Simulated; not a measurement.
## Simulated STM of Mo(110)-(2x2)-Cu, hollow site

Wanted: filled- and empty-state images of Mo(110)-(2x2)-Cu, hollow site.

Main program and level: unnamed code; plane-wave DFT, PBE, built-in PAW, in the first sound run; inputs show where later runs differ.

Most raw output is cut from this account.

## Step 1: Starting point

The cell holds 17 atoms: 16 Mo and 1 Cu. Cell: a = 5.456 Å, b = 5.456 Å, c = 26.175 Å, α = 90.0°, β = 90.0°, γ = 70.5°. Vacuum lies along c.

## Step 2: Relaxation

The structure is relaxed first, because levels and dipoles at a surface follow the positions of the outer atoms.

input.yaml reads:

```yaml
crystal:
  lattice:
    - [5.4559600438, 0.0, 0.0]
    - [1.8186533479, 5.1439284598, 0.0]
    - [0.0, 0.0, 26.1746883198]
  atoms:
    - { symbol: Mo, position: [0.0, 0.0, 0.3247412117] }
    - { symbol: Mo, position: [0.0, 0.5, 0.3247412117] }
    - { symbol: Mo, position: [0.5, 0.0, 0.3247412117] }
    - { symbol: Mo, position: [0.5, 0.5, 0.3247412117] }
    - { symbol: Mo, position: [0.25, 0.25, 0.40983817] }
    - { symbol: Mo, position: [0.25, 0.75, 0.40983817] }
    - { symbol: Mo, position: [0.75, 0.25, 0.40983817] }
    - { symbol: Mo, position: [0.75, 0.75, 0.40983817] }
    - { symbol: Mo, position: [0.0, 0.0, 0.4949351283] }
    - { symbol: Mo, position: [0.0, 0.5, 0.4949351283] }
    - { symbol: Mo, position: [0.5, 0.0, 0.4949351283] }
    - { symbol: Mo, position: [0.5, 0.5, 0.4949351283] }
    - { symbol: Mo, position: [0.25, 0.25, 0.5800320866] }
    - { symbol: Mo, position: [0.25, 0.75, 0.5800320866] }
    - { symbol: Mo, position: [0.75, 0.25, 0.5800320866] }
    - { symbol: Mo, position: [0.75, 0.75, 0.5800320866] }
    - { symbol: Cu, position: [0.42, 0.42, 0.6752587883] }
kpoints:
  mp_grid: { grid: [6, 6, 1] }
hamiltonian:
  xc: pbe
scf:
  occupations: { method: fermi_dirac, width: 0.1 }
  convergence: { dr2_threshold: 1.0e-08 }
efield:
  axis: 3
  dipole_correction: true
  ramp_position: 0.97
  ramp_width: 0.06
relax:
  f_tol: 0.015
  max_steps: 90
  constraints: [{ sites: [0, 1, 2, 3, 4, 5, 6, 7] }]
output:
  write_potential: true
  write_density: true
  volumetric_format: npy
```

Launch:

```console
> dft run input.yaml --threads 4 --pin off --max-ram 12288MiB --backend cpu --events-out ev --progress --plain --runs-dir out
```

Elapsed: 8.1 min, on 4 threads of Arm Neoverse V1, shared host; peak memory 2.6 GiB; 31 min of CPU time.

Step by step:

| step | energy less that of the first step (eV) | largest force component (eV/Å) |
| --- | --- | --- |
| 1 | 0.0000 | 1.7391 |
| 2 | -0.3404 | 1.3600 |
| 3 | -0.5506 | 0.5475 |
| 4 | -0.6241 | 0.2302 |
| 5 | -0.6468 | 0.1011 |
| 6 | -0.6646 | 0.0369 |
| 7 | -0.6671 | 0.0574 |
| 8 | -0.6685 | 0.0070 |
| 9 | -0.6686 | 0.0060 |

The run keeps the 2 symmetry operations that it works with, so distortions that break them were not tested.

The atoms that moved most (Å):

| atom | dx | dy | dz | length |
| --- | --- | --- | --- | --- |
| Cu17 | 0.583 | 0.412 | -0.622 | 0.947 |
| Mo14 | -0.031 | 0.045 | -0.065 | 0.085 |
| Mo15 | 0.032 | -0.044 | -0.065 | 0.085 |
| Mo12 | 0.000 | 0.000 | 0.028 | 0.028 |
| Mo11 | 0.000 | 0.000 | 0.023 | 0.023 |
| Mo10 | 0.000 | 0.000 | 0.023 | 0.023 |
| Mo9 | 0.000 | 0.000 | -0.017 | 0.017 |
| Mo13 | 0.011 | 0.008 | -0.003 | 0.014 |

The relaxed structure:

```cif
data_structure
_symmetry_space_group_name_H-M 'P 1'
_symmetry_Int_Tables_number 1
_cell_length_a 5.4560
_cell_length_b 5.4560
_cell_length_c 26.1747
_cell_angle_alpha 90.000
_cell_angle_beta 90.000
_cell_angle_gamma 70.529
_cell_volume 734.59
loop_
_atom_site_label
_atom_site_type_symbol
_atom_site_fract_x
_atom_site_fract_y
_atom_site_fract_z
_atom_site_occupancy
Mo1 Mo 0.00000 0.00000 0.32474 1
Mo2 Mo 0.00000 0.50000 0.32474 1
Mo3 Mo 0.50000 0.00000 0.32474 1
Mo4 Mo 0.50000 0.50000 0.32474 1
Mo5 Mo 0.25000 0.25000 0.40984 1
Mo6 Mo 0.25000 0.75000 0.40984 1
Mo7 Mo 0.75000 0.25000 0.40984 1
Mo8 Mo 0.75000 0.75000 0.40984 1
Mo9 Mo 0.00000 0.00000 0.49428 1
Mo10 Mo 0.00001 0.50000 0.49582 1
Mo11 Mo 0.50000 0.00001 0.49582 1
Mo12 Mo 0.50000 0.50000 0.49601 1
Mo13 Mo 0.25150 0.25150 0.57992 1
Mo14 Mo 0.24142 0.75865 0.57753 1
Mo15 Mo 0.75865 0.24142 0.57753 1
Mo16 Mo 0.74854 0.74854 0.57991 1
Cu17 Cu 0.50014 0.50014 0.65149 1
```

This step gave:

| Quantity | Value |
| --- | --- |
| energy at zero smearing | -85911.3590 eV |
| work function, upper face | 4.062 eV |
| work function, lower face | 4.640 eV |
| dipole along the normal | 0.08965 e·Å |
| step between the vacuum levels | -0.5780 eV |

The relaxation took 9 steps and lowered the energy by 0.67 eV; the largest force on the free atoms ends at 0.0060 eV/Å.

The work function of the upper face is 4.06 eV.

## Step 3: Band densities for the images

This step: plane-wave DFT, PBE, built-in PAW; Tersoff-Hamann images.

In the Tersoff-Hamann model the current follows the density of the states between the Fermi level and the bias, at the tip's place. That density is a faint tail, so the mesh is dense, empty bands are added and converged tightly, and narrow windows give the spectrum.

input.yaml reads:

```yaml
crystal:
  lattice:
    - [5.4559600438, 0.0, 0.0]
    - [1.8186533479, 5.1439284598, 0.0]
    - [0.0, 0.0, 26.1746883198]
  atoms:
    - { symbol: Mo, position: [0.0, 0.0, 0.3247412117] }
    - { symbol: Mo, position: [0.0, 0.5, 0.3247412117] }
    - { symbol: Mo, position: [0.5, 0.0, 0.3247412117] }
    - { symbol: Mo, position: [0.5, 0.5, 0.3247412117] }
    - { symbol: Mo, position: [0.25, 0.25, 0.40983817] }
    - { symbol: Mo, position: [0.25, 0.75, 0.40983817] }
    - { symbol: Mo, position: [0.75, 0.25, 0.40983817] }
    - { symbol: Mo, position: [0.75, 0.75, 0.40983817] }
    - { symbol: Mo, position: [4.6021e-06, 4.6021e-06, 0.4942773534] }
    - { symbol: Mo, position: [1.28997e-05, 0.4999963953, 0.4958237713] }
    - { symbol: Mo, position: [0.4999963953, 1.28997e-05, 0.4958237713] }
    - { symbol: Mo, position: [0.4999980871, 0.4999980871, 0.4960072645] }
    - { symbol: Mo, position: [0.2514953287, 0.2514953287, 0.5799247522] }
    - { symbol: Mo, position: [0.241424082, 0.7586541313, 0.5775300796] }
    - { symbol: Mo, position: [0.7586541313, 0.241424082, 0.5775300796] }
    - { symbol: Mo, position: [0.7485421614, 0.7485421614, 0.5799123594] }
    - { symbol: Cu, position: [0.500141081, 0.500141081, 0.6514898257] }
kpoints:
  mp_grid: { grid: [12, 12, 1] }
hamiltonian:
  xc: pbe
scf:
  occupations: { method: fermi_dirac, width: 0.05 }
  convergence: { dr2_threshold: 1.0e-09 }
  n_extra_bands: 33
efield:
  axis: 3
  dipole_correction: true
  ramp_position: 0.97
  ramp_width: 0.06
output:
  band_densities:
    - { e_range: [-0.05, 0] }
    - { e_range: [-0.4, 0] }
    - { e_range: [-1.2, 0] }
    - { e_range: [0, 0.05] }
    - { e_range: [0, 0.4] }
    - { e_range: [0, 1.2] }
    - { e_range: [-2.0, -1.8] }
    - { e_range: [-1.8, -1.6] }
    - { e_range: [-1.6, -1.4] }
    - { e_range: [-1.4, -1.2] }
    - { e_range: [-1.2, -1.0] }
    - { e_range: [-1.0, -0.8] }
    - { e_range: [-0.8, -0.6] }
    - { e_range: [-0.6, -0.4] }
    - { e_range: [-0.4, -0.2] }
    - { e_range: [-0.2, 0.0] }
    - { e_range: [0.0, 0.2] }
    - { e_range: [0.2, 0.4] }
    - { e_range: [0.4, 0.6] }
    - { e_range: [0.6, 0.8] }
    - { e_range: [0.8, 1.0] }
    - { e_range: [1.0, 1.2] }
    - { e_range: [1.2, 1.4] }
    - { e_range: [1.4, 1.6] }
    - { e_range: [1.6, 1.8] }
    - { e_range: [1.8, 2.0] }
  band_residual_tolerance: 0.0001
  dos: { projected: true, e_range: [-5, 4] }
  write_potential: true
  write_density: true
  volumetric_format: npy
```

It took 10 min on 4 threads; peak memory 6 GiB; 40 min of CPU time.

Numbers from this step:

```
energy at zero smearing        : -85911.3096 eV
work function, upper face      : 4.074 eV
work function, lower face      : 4.652 eV
dipole along the normal        : 0.08962 e·Å
decay constant at -0.05 V      : 1.132 Å⁻¹
decay constant at -0.4 V       : 1.153 Å⁻¹
decay constant at -1.2 V       : 1.160 Å⁻¹
decay constant at +0.05 V      : 1.120 Å⁻¹
decay constant at +0.4 V       : 1.106 Å⁻¹
decay constant at +1.2 V       : 1.020 Å⁻¹
step between the vacuum levels : -0.5779 eV
```

Tip height over the top atom over a1 and a2. Constant current at the density 9.302e-06 e/Å^3, sample bias +0.05 V.

Values in Å, 12 rows by 16 columns, each cell a mean:
```
2.37 2.42 2.51 2.61 2.73 2.80 2.85 2.88 2.88 2.85 2.80 2.74 2.64 2.54 2.45 2.39
2.49 2.54 2.64 2.75 2.86 2.93 2.98 3.01 3.00 2.97 2.91 2.83 2.73 2.63 2.54 2.49
2.62 2.68 2.78 2.88 3.00 3.07 3.12 3.14 3.14 3.11 3.05 2.97 2.86 2.76 2.67 2.61
2.74 2.80 2.90 3.00 3.12 3.19 3.24 3.27 3.27 3.24 3.19 3.11 3.00 2.90 2.80 2.74
2.81 2.86 2.96 3.06 3.18 3.25 3.31 3.34 3.35 3.32 3.27 3.20 3.10 2.99 2.89 2.82
2.84 2.88 2.97 3.08 3.19 3.27 3.33 3.37 3.38 3.36 3.32 3.26 3.15 3.05 2.95 2.86
2.82 2.85 2.93 3.04 3.16 3.24 3.31 3.35 3.37 3.35 3.32 3.26 3.16 3.06 2.95 2.86
2.76 2.78 2.85 2.95 3.07 3.16 3.24 3.28 3.31 3.30 3.27 3.21 3.11 3.01 2.91 2.81
2.67 2.68 2.74 2.84 2.96 3.05 3.13 3.18 3.21 3.20 3.17 3.12 3.03 2.93 2.82 2.73
2.53 2.54 2.60 2.69 2.81 2.90 2.97 3.03 3.06 3.06 3.03 2.98 2.88 2.78 2.67 2.58
2.40 2.43 2.49 2.58 2.69 2.78 2.85 2.90 2.92 2.92 2.89 2.84 2.74 2.64 2.54 2.45
2.33 2.37 2.45 2.54 2.65 2.73 2.79 2.83 2.84 2.83 2.79 2.74 2.64 2.54 2.44 2.37
```
Columns: a1 from 0 to 0.95; rows upwards: a2 from 0 to 0.95.

Tip height over the top atom over a1 and a2. Constant current at the density 2.377e-06 e/Å^3, sample bias -0.05 V.

Ten even steps from '_' (2.57 Å) to '@' (3.29 Å):
```
____....::::----======----::::..________
__....::----====++++++====--::..________
__..::--====++++******++++==--::..______
..::--==++++****######****++==--::..____
::::--==++**####%%%%%%####**++==--::....
::--==++**####%%%%%%%%%%%%##**++==--::::
----==++**##%%%%@@@@@@@@@@%%##**++==--::
--==++**##%%%%@@@@@@@@@@@@@@%%##**++==--
--==++**##%%%%@@@@@@@@@@@@@@%%##**++==--
--==++**##%%%%@@@@@@@@@@@@@@%%%%##**++==
----==++**##%%@@@@@@@@@@@@@@%%%%##**++==
----==++**##%%@@@@@@@@@@@@@@%%%%##**++==
--::--==++**##%%@@@@@@@@@@%%%%##**++==--
::::::--==++**##%%%%%%%%%%%%####**++==--
::....::--==++**####%%%%%%####**++==--::
..____..::--==++****######****++++==--::
________..::--==++++******++++====--::..
__________..::--====++++++====----::....
__________..::::----======----::::....__
________..::::--------------::::..______
```
Columns: a1 from 0 to 0.95; rows upwards: a2 from 0 to 0.95.

Tip height over the top atom over a1 and a2. Constant current at the density 8.127e-05 e/Å^3, sample bias -1.2 V.

Ten even steps from '_' (2.59 Å) to '@' (3.37 Å):
```
______....::::::::::::::::....__________
____..::::------==------::::..__________
__..::----====++++++====--::::..________
....::--==++++********++==----::..______
..::--==++****########****++==--::..____
..::--==++**##%%%%%%%%####**++==--::....
::::--++**##%%%%%%@@%%%%%%##**++--::::..
::::==++**##%%%%@@@@@@@@%%%%##**==--::::
::::--++**##%%@@@@@@@@@@@@%%##**++==--::
::::--==**##%%%%@@@@@@@@@@%%%%##**==--::
::::--==++**##%%@@@@@@@@@@@@%%##**++--::
::::::--==**##%%%%@@@@@@@@%%%%##**++==::
::..::::--++**##%%%%%%@@%%%%%%##**++--::
......::--==++**####%%%%%%%%##**++==--::
..____..::--==++****########****++==--::
..______..::----==++********++++==--::..
__________..::::--====++++++====----::..
____________..::::------==------::::..__
____________....::::::::::::::::....____
________......::::::::::::::......______
```
Columns: a1 from 0 to 0.95; rows upwards: a2 from 0 to 0.95.

Tip height over the top atom over a1 and a2. Constant current at the density 2.539e-06 e/Å^3, sample bias -1.2 V.

Ten even steps from '_' (4.27 Å) to '@' (4.74 Å):
```
______....::::::------::::::....________
____..::::------==------::::....________
__..::::--====++++++====----::..________
....::--==++++******++++====--::..______
..::--==++++**########**++++==--::......
..::--==++**####%%%%%%####**++==--::....
::::--++**####%%%%@@%%%%####**++==--::::
::--==++**##%%%%@@@@@@@@%%####++==--::::
::----++**##%%@@@@@@@@@@@@%%##**++==--::
::----==++##%%%%@@@@@@@@@@%%%%##++==----
::::--==++**##%%@@@@@@@@@@@@%%##**++----
::::::--==++####%%@@@@@@@@%%%%##**++==--
::::::--==++**####%%%%@@%%%%####**++--::
......::--==++**####%%%%%%####**++==--::
........::--==++++**########**++++==--::
..______..::--====++++******++++==--::..
__________..::----====++++++====--::::..
__________....::::------==------::::..__
__________....::::::------::::::....____
________......::::::::::::::......______
```
Columns: a1 from 0 to 0.95; rows upwards: a2 from 0 to 0.95.

Density over a1 and a2. Constant height 4.5 Å over the top atom, sample bias -1.2 V.

Ten even steps from '0' (1.55 × 1e-6 e/Å³) to '9' (4.66 × 1e-6 e/Å³):
```
00000111111111000000
00011122222211000000
00112233333221100000
00122344444332110000
01123445555443211000
11234456776654321100
11234567888765432111
11234578899876543211
11234578999987643221
11234568999998654321
11223467899998754321
11123456789988754321
11112345678887654321
10011234566776544321
00001123445555443211
00000112334444432210
00000011223333322110
00000001122222211100
00000001111111110000
00000011111111100000
```
Columns: a1 from 0 to 0.95; rows upwards: a2 from 0 to 0.95.

Local density of states 4 A over the top atom against energy, zero at the Fermi level; values in e/(Å³ eV):

| energy (eV) | mean over the cell | over Cu (atom 17) | over Mo (atom 13) |
| --- | --- | --- | --- |
| -1.90 | 3.1e-6 | 6.4e-6 | 2.4e-6 |
| -1.70 | 1.1e-6 | 2.4e-6 | 9.3e-7 |
| -1.50 | 1.2e-6 | 2.3e-6 | 9.3e-7 |
| -1.30 | 3.1e-6 | 5.4e-6 | 2.5e-6 |
| -1.10 | 2.3e-6 | 3.8e-6 | 1.8e-6 |
| -0.90 | 2.0e-6 | 3.3e-6 | 1.7e-6 |
| -0.70 | 4.1e-6 | 7.4e-6 | 3.4e-6 |
| -0.50 | 1.1e-5 | 1.9e-5 | 8.8e-6 |
| -0.30 | 1.2e-5 | 2.4e-5 | 9.7e-6 |
| -0.10 | 9.4e-6 | 1.7e-5 | 7.1e-6 |
| -0.03 | 5.0e-6 | 8.2e-6 | 4.6e-6 |
| 0.03 | 2.0e-5 | 3.8e-5 | 1.8e-5 |
| 0.10 | 1.4e-5 | 2.8e-5 | 1.0e-5 |
| 0.30 | 1.5e-5 | 2.6e-5 | 1.3e-5 |
| 0.50 | 2.4e-5 | 4.6e-5 | 1.8e-5 |
| 0.70 | 2.6e-5 | 4.9e-5 | 2.0e-5 |
| 0.90 | 3.0e-5 | 5.6e-5 | 2.4e-5 |
| 1.10 | 3.3e-5 | 6.4e-5 | 2.7e-5 |
| 1.30 | 3.6e-5 | 7.3e-5 | 2.8e-5 |
| 1.50 | 4.1e-5 | 9.2e-5 | 3.0e-5 |
| 1.70 | 1.1e-4 | 2.2e-4 | 7.5e-5 |
| 1.90 | 1.3e-4 | 2.9e-4 | 8.2e-5 |

States from -1.2 to 0 eV. The planar mean of the window's density by height over the top atom:

| height over the top atom (Å) | planar mean of the window's density (e/Å³) |
| --- | --- |
| 1.50 | 0.00216 |
| 1.75 | 0.00128 |
| 2.00 | 7.5e-4 |
| 2.25 | 4.3e-4 |
| 2.50 | 2.5e-4 |
| 2.75 | 1.4e-4 |
| 3.00 | 8.1e-5 |
| 3.25 | 4.6e-5 |
| 3.50 | 2.6e-5 |
| 3.75 | 1.5e-5 |
| 4.00 | 8.2e-6 |
| 4.25 | 4.6e-6 |
| 4.50 | 2.5e-6 |
| 4.75 | 1.4e-6 |
| 5.00 | 7.9e-7 |
| 5.25 | 4.4e-7 |
| 5.50 | 2.4e-7 |
| 5.75 | 1.4e-7 |
| 6.00 | 7.6e-8 |
| 6.25 | 4.2e-8 |
| 6.50 | 2.3e-8 |
| 6.75 | 1.3e-8 |
| 7.00 | 7.2e-9 |
| 7.25 | 4.0e-9 |

Projected DOS per atom over height of the atomic layer and energy from the Fermi level. Layers: Mo4 Mo4 Mo4 Mo4 Cu from below.

Ten even steps from '0' (0.2 states/eV) to '9' (11.5 states/eV), each cell a mean:
```
11110
11110
11110
11110
00000
10000
00000
00000
00000
00000
10010
10010
10001
10003
10009
11116
01112
01000
11000
01100
00100
00100
```
Columns: height of the atomic layer (Å) from 8.5 to 17.1 (not evenly spaced); rows upwards: energy from the Fermi level (eV) from -4.97 to 2.03.

Band density in the ca plane at fractional y = 0.500, with atoms of Mo and Cu within 0.2 Å of it.

Ten steps, logarithmic in the rise over the least value, from '0' (0.00 × 1e-2 Å⁻³) to '9' (3.76 × 1e-2 Å⁻³), each cell a mean:
```
77774211122355553223332211000000000000000000
66653222222345543223333211000000000000000000
55433333222234432223444321110000000000000000
54322333222223332223444322211000000000000000
55433333222233432223443222321000000000000000
66763221122345543222332244431000000000000000
77874210112355553222210488631000000000000000
67774100112355553221110599621000000000000000
77764211122355553222221366531000000000000000
65543222222234443223333123321000000000000000
54332333222223332223444322221000000000000000
54332333222223332223444322110000000000000000
66543222222245543223443221100000000000000000
77764211122355543223333211000000000000000000
67774211122355553223332110000000000000000000
```
Columns run along c (16.0 Å, from fractional 0.31 to 0.92 of the cell), rows up along a (5.5 Å). Atoms in or near the plane, at fractional coordinates: Mo at (0.32, 0.00), Mo at (0.32, 0.50), Mo at (0.50, 0.00), Mo at (0.50, 0.50), Cu at (0.65, 0.50).

Band density in the ca plane at fractional y = 0.500, with atoms of Mo and Cu within 0.2 Å of it.

Values in Å⁻³, 8 rows by 16 columns, each cell a mean:
```
0.07 0.03 0.00 0.01 0.02 0.03 0.01 0.01 0.01 0.00 0.00 0.00 0.00 0.00 0.00 0.00
0.03 0.01 0.01 0.00 0.01 0.01 0.01 0.02 0.01 0.01 0.00 0.00 0.00 0.00 0.00 0.00
0.04 0.01 0.01 0.01 0.01 0.02 0.01 0.02 0.01 0.01 0.00 0.00 0.00 0.00 0.00 0.00
0.08 0.04 0.00 0.01 0.03 0.03 0.01 0.01 0.06 0.17 0.01 0.00 0.00 0.00 0.00 0.00
0.07 0.03 0.00 0.01 0.03 0.03 0.01 0.02 0.03 0.09 0.01 0.00 0.00 0.00 0.00 0.00
0.03 0.01 0.01 0.00 0.01 0.01 0.01 0.02 0.01 0.01 0.00 0.00 0.00 0.00 0.00 0.00
0.04 0.01 0.01 0.00 0.01 0.02 0.01 0.02 0.01 0.00 0.00 0.00 0.00 0.00 0.00 0.00
0.08 0.04 0.00 0.01 0.03 0.03 0.01 0.01 0.01 0.00 0.00 0.00 0.00 0.00 0.00 0.00
```
Columns run along c (16.0 Å, from fractional 0.31 to 0.92 of the cell), rows up along a (5.5 Å). Atoms in or near the plane, at fractional coordinates: Mo at (0.32, 0.00), Mo at (0.32, 0.50), Mo at (0.50, 0.00), Mo at (0.50, 0.50), Cu at (0.65, 0.50).

[end of part 1 of 2]

[Logs are printed without paths, hosts, clocks, repeated set-up lines and the standing remarks that a program may print on its own settings, such as how far it seeks lower states.]

[Hosts, paths, dates, database ids (printed as entryN), source tags and the programs' standing remarks are cut or masked in the printed files.]
